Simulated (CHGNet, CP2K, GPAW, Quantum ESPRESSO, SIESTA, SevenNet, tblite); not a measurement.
## SIESTA runs on twisted h-SiC/h-AlN monolayer on bilayer, 46.83° (114 atoms)

Aim: run twisted h-SiC/h-AlN monolayer on bilayer, 46.83° (114 atoms) in SIESTA and see how near its forces come to a plane-wave reference.

Calculated with SIESTA 5.4.2; the method is named at each step.

**1. Set-up**

The cell holds 114 atoms: 38 Si, 38 C, 19 Al and 19 N. Cell: a = 13.578 Å, b = 13.578 Å, c = 18.580 Å, α = 90.0°, β = 90.0°, γ = 120.0°. It derives from SiC. H-SiC (a = 3.1 Å) under h-AlN (a = 3.13 Å), monolayer on bilayer, commensurate cell of 19 unit cells a layer, twist 46.83 deg, both strained to the mean lattice constant; facing planes 3.19, 3.39 Å apart; 12 Å of vacuum; layers as built, displaced by a Gaussian of 0.01 Å. Then every atom was moved at random, 0.05 Å r.m.s. a Cartesian component. Regions: layer 1, 38 atoms (19 Si and 19 C); layer 2, 38 atoms (19 Si and 19 C); layer 3, 38 atoms (19 Al and 19 N). Vacuum lies along c.

The yardstick, on the same geometry:

- method: Kohn-Sham DFT, PBE, SSSP efficiency 1.3.0 pseudopotentials, plane waves (Quantum ESPRESSO 7.5); sssp-pbe-1.3.0-efficiency, cutoffs 60/480 Ry, Γ point
- r.m.s. force component: 1.783 eV/Å
- longest force: 8.011 eV/Å
- gap (highest filled to lowest empty level): 2.044 eV
- time: 15 min on 4 MPI ranks of Arm Neoverse V1, shared host
- CPU time: 60 min

**2. PBE, DZP, shift 0.01 Ry, mesh 500 Ry**

Method: Kohn-Sham DFT, PBE, PseudoDojo 0.4.1 norm-conserving pseudopotentials (converted to PSML), numerical atomic orbitals (DZP), diagonalisation.

The .psml files are PseudoDojo norm-conserving potentials that we converted to this format, checked against plane waves on the same files for H, C, O, Si, Ge and Ca alone.

input.fdf reads:

```
SystemLabel cell
NumberOfAtoms 114
NumberOfSpecies 4
%block ChemicalSpeciesLabel
  1 14 Si
  2 6 C
  3 13 Al
  4 7 N
%endblock ChemicalSpeciesLabel
LatticeConstant 1.0 Ang
%block LatticeVectors
  13.57800 0.00000 0.00000
  -6.78900 11.75889 0.00000
  0.00000 0.00000 18.58000
%endblock LatticeVectors
PAO.BasisSize DZP
PAO.EnergyShift 0.01 Ry
XC.Functional GGA
XC.Authors PBE
MeshCutoff 500 Ry
%block kgrid_Monkhorst_Pack
  1 0 0 0.0
  0 1 0 0.0
  0 0 1 0.0
%endblock kgrid_Monkhorst_Pack
SolutionMethod diagon
OccupationFunction FD
ElectronicTemperature 580 K
SCF.Mixer.Method Pulay
SCF.Mixer.Weight 0.15
SCF.Mixer.History 8
SCF.Mix Hamiltonian
MaxSCFIterations 300
SCF.DM.Tolerance 1e-04
SCF.H.Tolerance 1.0e-3 eV
WriteForces T
Write.HirshfeldPop T
Write.VoronoiPop T
Write.DM F
Write.H F
XML.Write F
AtomicCoordinatesFormat Fractional
%block AtomicCoordinatesAndAtomicSpecies
  0.18052 0.77486 0.32523 1
  0.19893 0.65340 0.32136 2
  0.28435 0.03942 0.31891 1
  0.30021 0.91646 0.31973 2
  0.12382 0.14182 0.32287 1
  0.13621 0.01524 0.32318 2
  0.23394 0.40929 0.32948 1
  0.24270 0.28029 0.31925 2
  0.33026 0.66589 0.32243 1
  0.35307 0.54342 0.31929 2
  0.43964 0.92663 0.32258 1
  0.45204 0.80196 0.32121 2
  0.39011 0.29218 0.32255 1
  0.40138 0.17834 0.31857 2
  0.49418 0.56196 0.32530 1
  0.51307 0.44237 0.32723 2
  0.59397 0.82138 0.32492 1
  0.61736 0.70121 0.32036 2
  0.70007 0.08987 0.32279 1
  0.72470 0.96584 0.31692 2
  0.53940 0.19528 0.32195 1
  0.55813 0.07004 0.31974 2
  0.65176 0.46081 0.32334 1
  0.66232 0.32918 0.32248 2
  0.75361 0.72192 0.32077 1
  0.76531 0.60158 0.32396 2
  0.85714 0.98612 0.32341 1
  0.88263 0.86343 0.32214 2
  0.80423 0.35119 0.32271 1
  0.81935 0.22884 0.32124 2
  0.90890 0.61397 0.32320 1
  0.92258 0.49497 0.32262 2
  0.01865 0.87695 0.32052 1
  0.03180 0.75225 0.32100 2
  0.96429 0.24440 0.32462 1
  0.98731 0.12650 0.32397 2
  0.07151 0.50054 0.32187 1
  0.08710 0.38893 0.32100 2
  0.29919 0.91259 0.49538 1
  0.31244 0.78822 0.49005 2
  0.40722 0.17818 0.49297 1
  0.41966 0.05275 0.49397 2
  0.25286 0.28434 0.49535 1
  0.26429 0.15341 0.49418 2
  0.34992 0.53947 0.50005 1
  0.36596 0.42037 0.49822 2
  0.45408 0.80951 0.48998 1
  0.47579 0.68381 0.49304 2
  0.56011 0.07018 0.49700 1
  0.57205 0.94074 0.49801 2
  0.50864 0.44066 0.49864 1
  0.52330 0.31456 0.48948 2
  0.61294 0.70476 0.49183 1
  0.63032 0.57657 0.49893 2
  0.71743 0.97247 0.49286 1
  0.73444 0.83699 0.49689 2
[... 54 atom lines left out ...]
  0.90368 0.29889 0.67538 3
  0.91851 0.43280 0.67684 4
  0.96580 0.71672 0.67200 3
  0.98450 0.86461 0.67767 4
%endblock AtomicCoordinatesAndAtomicSpecies
```

Launch:

```console
$ OMP_NUM_THREADS=1 mpirun -np 2 siesta < input.fdf > output.txt
```

The log of the run:

```text
Version         : 5.4.2
reinit: System Name:
reinit: System Label: cell
initatom: Reading input for the pseudopotentials and atomic orbitals ----------
Species number:   1 Atomic number:   14 Label: Si
Species number:   2 Atomic number:    6 Label: C
Species number:   3 Atomic number:   13 Label: Al
Species number:   4 Atomic number:    7 Label: N
Ground state valence configuration (from tables):   3s02  3p02  3d00  4f00
Ground state valence configuration (from tables):   2s02  2p02  3d00  4f00
Ground state valence configuration (from tables):   3s02  3p01  3d00  4f00
Ground state valence configuration (from tables):   2s02  2p03  3d00  4f00
---- Processing specs for species: Si
GGA--PBE XC_GGA_X_PBE--XC_GGA_C_PBE pb
---- Processing specs for species: C
GGA--PBE XC_GGA_X_PBE--XC_GGA_C_PBE pb
---- Processing specs for species: Al
GGA--PBE XC_GGA_X_PBE--XC_GGA_C_PBE pb
---- Processing specs for species: N
GGA--PBE XC_GGA_X_PBE--XC_GGA_C_PBE pb
Si pseudopotential only contains V_ls up to l=2 -- lmxkb reset.
C pseudopotential only contains V_ls up to l=1 -- lmxkb reset.
Al pseudopotential only contains V_ls up to l=2 -- lmxkb reset.
N pseudopotential only contains V_ls up to l=1 -- lmxkb reset.
Using PAO.SplitTailNorm
%block ChemicalSpeciesLabel
    1   14 Si                      # Species index, atomic number, species label
    2    6 C                       # Species index, atomic number, species label
    3   13 Al                      # Species index, atomic number, species label
    4    7 N                       # Species index, atomic number, species label
%endblock ChemicalSpeciesLabel
%block PAO.Basis                 # Define Basis set
Si                    2                    # Species label, number of l-shells
 n=3   0   2                         # n, l, Nzeta
   5.392      3.847
   1.000      1.000
 n=3   1   2 P   1                   # n, l, Nzeta, Polarization, NzetaPol
   6.844      4.952
[...]
C                     2                    # Species label, number of l-shells
 n=2   0   2                         # n, l, Nzeta
[...]
n=2   1   2 P   1                   # n, l, Nzeta, Polarization, NzetaPol
[...]
Al                    2                    # Species label, number of l-shells
 n=3   0   2                         # n, l, Nzeta
[...]
n=3   1   2 P   1                   # n, l, Nzeta, Polarization, NzetaPol
[...]
N                     2                    # Species label, number of l-shells
 n=2   0   2                         # n, l, Nzeta
[...]
n=2   1   2 P   1                   # n, l, Nzeta, Polarization, NzetaPol
   4.781      3.167
   1.000      1.000
%endblock PAO.Basis
coor:   Atomic-coordinates input format  =     Fractional
siesta: System type = slab
initatomlists: Number of atoms, orbitals, and projectors:    114  1482  1482
siesta: ******************** Simulation parameters ****************************
Total number of electrons:   456.000000
Total ionic charge:   456.000000
 Kpoints in:            1 . Kpoints trimmed:            1
siesta: k-grid: Number of k-points = 1
siesta: k-points from Monkhorst-Pack grid
siesta: k-cutoff (effective) =     6.789 Ang
siesta: k-point supercell and displacements
siesta: k-grid:     1     0     0      0.000
siesta: k-grid:     0     1     0      0.000
siesta: k-grid:     0     0     1      0.000
                     ====================================
                        Single-point calculation
                     ====================================
outcell: Unit cell vectors (Ang):
       13.578000    0.000000    0.000000
       -6.789000   11.758890    0.000000
        0.000000    0.000000   18.580000
outcell: Cell vector modules (Ang)   :   13.578000   13.577997   18.580000
outcell: Cell angles (23,13,12) (deg):     90.0000     90.0000    120.0000
outcell: Cell volume (Ang**3)        :   2966.5238
Gamma-point calculation with multiply-connected orbital pairs
Gamma-point calculation with multiply-connected orbital pairs
Folding of H and S implicitly performed
Folding of H and S implicitly performed
new_DM -- step:     1
Initializing Density Matrix...
Attempting to read DM from file... Failed...
DM filled with atomic data:
InitMesh: MESH = 160 x 160 x 250 = 6400000
InitMesh: Mesh cutoff (required, used) =   500.000   500.369 Ry
stepf: Fermi-Dirac step function
        iscf     Eharris(eV)        E_KS(eV)     FreeEng(eV)     dDmax    Ef(eV) dHmax(eV)
   scf:    1   -16627.227249   -16986.412577   -16986.412577  1.929873 -5.838240 14.612039
   scf:    2   -17167.261125   -17085.061971   -17085.061971  0.074230 -5.039743  8.652612
   scf:    3   -17152.146805   -17137.765362   -17137.765362  0.132151 -4.268041  1.446516
[...]
scf:   13   -17138.514807   -17138.514806   -17138.514806  0.000116 -4.315707  0.000378
   scf:   14   -17138.514807   -17138.514806   -17138.514806  0.000058 -4.315812  0.000132
SCF Convergence by DM+H criterion
max |DM_out - DM_in|         :     0.0000581096
max |H_out - H_in|      (eV) :     0.0001322623
SCF cycle converged after 14 iterations
Using DM_out to compute the final energy and forces
siesta: E_KS(eV) =           -17138.5148
siesta: E_KS - E_eggbox =    -17138.5148
siesta: Atomic forces (eV/Ang):
     1   -1.860265   -0.359749   -0.451023
     2   -2.664046   -2.243323   -0.091687
     3   -2.041950   -1.519413    0.227873
[...]
113   -0.318889    0.176588    0.373164
   114   -0.982957   -3.002668   -0.027680
----------------------------------------
   Tot    0.001391    0.001371    0.002276
----------------------------------------
   Max    7.640208
   Res    1.871247    sqrt( Sum f_i^2 / 3N )
----------------------------------------
   Max    7.640208    constrained
Stress tensor Voigt[x,y,z,yz,xz,xy] (kbar):      -27.81      -26.57       -9.13        0.18        0.50       -4.40
(Free)E + p*V (eV/cell)   -17099.3183
Target enthalpy (eV/cell)   -17138.5148
siesta: Program's energy decomposition (eV):
siesta: Ebs     =     -5031.680278
siesta: Eions   =     29407.722797
siesta: Ena     =      8266.414747
siesta: Ekin    =     10018.072217
siesta: Enl     =        65.599450
siesta: DEna    =      -157.357696
siesta: DUscf   =        59.701795
siesta: Ex      =     -5422.069406
siesta: Ec      =      -561.153115
siesta: Exc     =     -5983.222522
siesta: Eharris =    -17138.514807
siesta: Etot    =    -17138.514806
siesta: FreeEng =    -17138.514806
siesta: Final energy (eV):
siesta:  Band Struct. =   -5031.680278
siesta:       Kinetic =   10018.072217
siesta:       Hartree =   46556.624306
siesta:         Exch. =   -5422.069406
siesta:         Corr. =    -561.153115
siesta:   Exch.-corr. =   -5983.222522
siesta:  Ion-electron = -101720.233952
siesta:       Ion-ion =   33990.245145
siesta:         Total =  -17138.514806
siesta:         Fermi =      -4.315812
siesta: Stress tensor (static) (eV/Ang**3):
siesta:    -0.017357   -0.002745    0.000314
siesta:    -0.002745   -0.016584    0.000114
siesta:     0.000314    0.000114   -0.005698
siesta: Cell volume =       2966.523832 Ang**3
siesta: Pressure (static):
siesta:                Solid            Molecule  Units
siesta:           0.00014391         -0.00013328  Ry/Bohr**3
siesta:           0.01321293         -0.01223728  eV/Ang**3
siesta:          21.16945162        -19.60628808  kBar
    Orbital volume contribution        =          70.615125 eV
    (Free)E + p_basis*V_orbitals       =      -17067.899682 eV
    (Free)Eharris+ p_basis*V_orbitals  =      -17067.899682 eV
siesta: Electric dipole (a.u.)  =    0.000000    0.000000   -1.833125
siesta: Electric dipole (Debye) =    0.000000    0.000000   -4.659340
Hirshfeld Atomic Populations:
Atom #   charge [q] valence [e]  Species
     1     0.300366    3.699634  Si
     2    -0.276758    4.276758  C
     3     0.314997    3.685003  Si
     4    -0.274552    4.274552  C
     5     0.281747    3.718253  Si
     6    -0.272651    4.272651  C
[...]
77     0.344229    2.655771  Al
    78    -0.372202    5.372202  N
    79     0.336532    2.663468  Al
    80    -0.371029    5.371029  N
    81     0.397579    2.602421  Al
    82    -0.377166    5.377166  N
[...]
--------------------
 Total    -0.000008
Voronoi Atomic Populations:
Atom #   charge [q] valence [e]  Species
[...]
73     0.390171    3.609829  Si
    74    -0.389742    4.389742  C
    75     0.416850    3.583150  Si
    76    -0.397977    4.397977  C
[...]
111     0.456617    2.543383  Al
   112    -0.500220    5.500220  N
   113     0.477176    2.522824  Al
   114    -0.492344    5.492344  N
--------------------
 Total    -0.000007
```

Banners, paths, timers and routine set-up lines are dropped from the logs unmarked, and long logs keep their key lines alone; longer cuts are marked.

Against the reference:

```yaml
r_m_s_force_component: 1.871 eV/Å
r_m_s_difference_of_force_components: 99.04 meV/Å
longest_difference_of_force_vectors: 458 meV/Å
force_difference_over_r_m_s_force: 5.556 %
slope_of_forces_against_the_reference_s: 1.049
correlation_of_force_components: 0.9997
spacing_of_highest_filled_and_lowest_empty_level: 2.017 eV
gap_difference: -0.0268 eV
```

Length of the force difference by element (eV/Å):

```csv
element,atoms,mean,most
Al,19,0.16,0.33
C,38,0.16,0.41
N,19,0.12,0.22
Si,38,0.15,0.46
```

Levels nearest the highest filled one (eV from it): -0.59, -0.55, -0.48, -0.42, -0.40, -0.34, -0.22, -0.20, -0.16, -0.15, -0.06, 0.00, 2.02, 2.05, 2.09, 2.16, 2.21, 2.25, 2.28, 2.35, 2.38, 2.42, 2.48, 2.50.

The surroundings of C28, picked at random, nearest first, numbered as they follow in the input and with coordinates relative to it.

```csv
atom,x,y,z,distance (Å),bonds,Hirshfeld charge (e),Fx,Fy,Fz (eV/Å)
C28,0.00,0.00,0.00,0.00,3,-0.27,-2.33,-0.27,-0.11
Si33,1.76,0.16,-0.03,1.76,3,0.27,0.03,-0.49,0.06
Si25,-0.79,-1.66,-0.03,1.84,3,0.28,1.11,2.41,0.00
Si27,-1.18,1.44,0.02,1.86,3,0.28,4.65,-0.12,-0.09
C6,2.41,1.79,0.02,3.00,3,-0.27,1.99,1.61,-0.40
C34,2.78,-1.31,-0.02,3.07,3,-0.27,1.69,0.53,0.08
C26,0.18,-3.08,0.03,3.08,3,-0.28,3.39,-1.08,-0.08
C20,-2.84,1.20,-0.10,3.09,3,-0.27,-4.91,-0.55,0.30
C36,-0.36,3.09,0.03,3.12,3,-0.27,-1.84,-0.93,-0.04
C18,-2.50,-1.91,-0.03,3.15,3,-0.28,-2.37,0.44,0.08
Si63,-0.07,-0.09,3.21,3.21,3,0.29,0.03,2.33,-0.12
```

Forces lie 5.6 % from the reference's.

**3. PBE, SZ, shift 0.02 Ry, mesh 500 Ry**

Method: Kohn-Sham DFT, PBE, PseudoDojo 0.4.1 norm-conserving pseudopotentials (converted to PSML), numerical atomic orbitals (SZ), diagonalisation.

Edit input.fdf of step 2 so:

```diff
@@ -15,4 +15,4 @@
 %endblock LatticeVectors
-PAO.BasisSize DZP
-PAO.EnergyShift 0.01 Ry
+PAO.BasisSize SZ
+PAO.EnergyShift 0.02 Ry
 XC.Functional GGA
```

Launch:

```console
$ OMP_NUM_THREADS=1 siesta < input.fdf > output.txt
```

The log of the run:

```text
Version         : 5.4.2
reinit: System Name:
reinit: System Label: cell
initatom: Reading input for the pseudopotentials and atomic orbitals ----------
Species number:   1 Atomic number:   14 Label: Si
Species number:   2 Atomic number:    6 Label: C
Species number:   3 Atomic number:   13 Label: Al
Species number:   4 Atomic number:    7 Label: N
Ground state valence configuration (from tables):   3s02  3p02  3d00  4f00
Ground state valence configuration (from tables):   2s02  2p02  3d00  4f00
Ground state valence configuration (from tables):   3s02  3p01  3d00  4f00
Ground state valence configuration (from tables):   2s02  2p03  3d00  4f00
---- Processing specs for species: Si
GGA--PBE XC_GGA_X_PBE--XC_GGA_C_PBE pb
---- Processing specs for species: C
[... lines left out ...]
stepf: Fermi-Dirac step function
        iscf     Eharris(eV)        E_KS(eV)     FreeEng(eV)     dDmax    Ef(eV) dHmax(eV)
[... lines left out ...]
SCF Convergence by DM+H criterion
[... lines left out ...]
SCF cycle converged after 12 iterations
[... lines left out ...]
   Max    8.944570
[... lines left out ...]
   Max    8.944570    constrained
Stress tensor Voigt[x,y,z,yz,xz,xy] (kbar):     -110.85     -111.31       -9.54        0.34        0.42       -5.50
[... lines left out ...]
siesta: FreeEng =    -17022.020697
[... lines left out ...]
siesta:   Exch.-corr. =   -5974.074254
siesta:  Ion-electron = -101472.875715
siesta:       Ion-ion =   33807.101413
siesta:         Total =  -17022.020676
siesta:         Fermi =      -3.263705
siesta: Stress tensor (static) (eV/Ang**3):
siesta:    -0.069189   -0.003431    0.000263
siesta:    -0.003431   -0.069477    0.000209
siesta:     0.000263    0.000209   -0.005957
siesta: Cell volume =       2966.523832 Ang**3
siesta: Pressure (static):
siesta:                Solid            Molecule  Units
siesta:           0.00052505          0.00020415  Ry/Bohr**3
siesta:           0.04820743          0.01874440  eV/Ang**3
siesta:          77.23682287         30.03184469  kBar
    Orbital volume contribution        =          25.798595 eV
    (Free)E + p_basis*V_orbitals       =      -16996.222101 eV
    (Free)Eharris+ p_basis*V_orbitals  =      -16996.222106 eV
siesta: Electric dipole (a.u.)  =   -0.000000    0.000000   -2.586223
siesta: Electric dipole (Debye) =   -0.000000    0.000000   -6.573523
Hirshfeld Atomic Populations:
Atom #   charge [q] valence [e]  Species
     1     0.274459    3.725541  Si
     2    -0.241753    4.241753  C
     3     0.284924    3.715076  Si
     4    -0.239951    4.239951  C
     5     0.261894    3.738106  Si
     6    -0.238853    4.238853  C
[...]
77     0.304158    2.695842  Al
    78    -0.325242    5.325242  N
    79     0.302716    2.697284  Al
    80    -0.329669    5.329669  N
    81     0.353255    2.646745  Al
    82    -0.329044    5.329044  N
[...]
--------------------
 Total     0.000001
Voronoi Atomic Populations:
Atom #   charge [q] valence [e]  Species
[...]
73     0.389459    3.610541  Si
    74    -0.410537    4.410537  C
    75     0.423470    3.576530  Si
    76    -0.415465    4.415465  C
[...]
111     0.419465    2.580535  Al
   112    -0.452307    5.452307  N
   113     0.434175    2.565825  Al
   114    -0.443703    5.443703  N
--------------------
 Total     0.000002
```

Against the reference:

- r.m.s. force component: 2.225 eV/Å
- r.m.s. difference of force components: 466.7 meV/Å
- longest difference of force vectors: 2487 meV/Å
- force difference over r.m.s. force: 26.18 %
- slope of forces against the reference's: 1.245
- correlation of force components: 0.9972
- gap (highest filled to lowest empty level): 1.187 eV
- gap difference: -0.8563 eV

This is a coarse setting, run to see what it loses.

Against the first run (5.6 %), the force difference from the reference is 26 %.

[end of part 1 of 3]

[Also dropped from logs without a mark: logging warnings of Python, and SIESTA's first energy breakdown and zero terms.]

[Logs are printed without paths, hosts, clocks, repeated set-up lines and the standing remarks that a program may print on its own settings, such as how far it seeks lower states.]

[Hosts, paths, dates, database ids (printed as entryN), source tags and the programs' standing remarks are cut or masked in the printed files.]
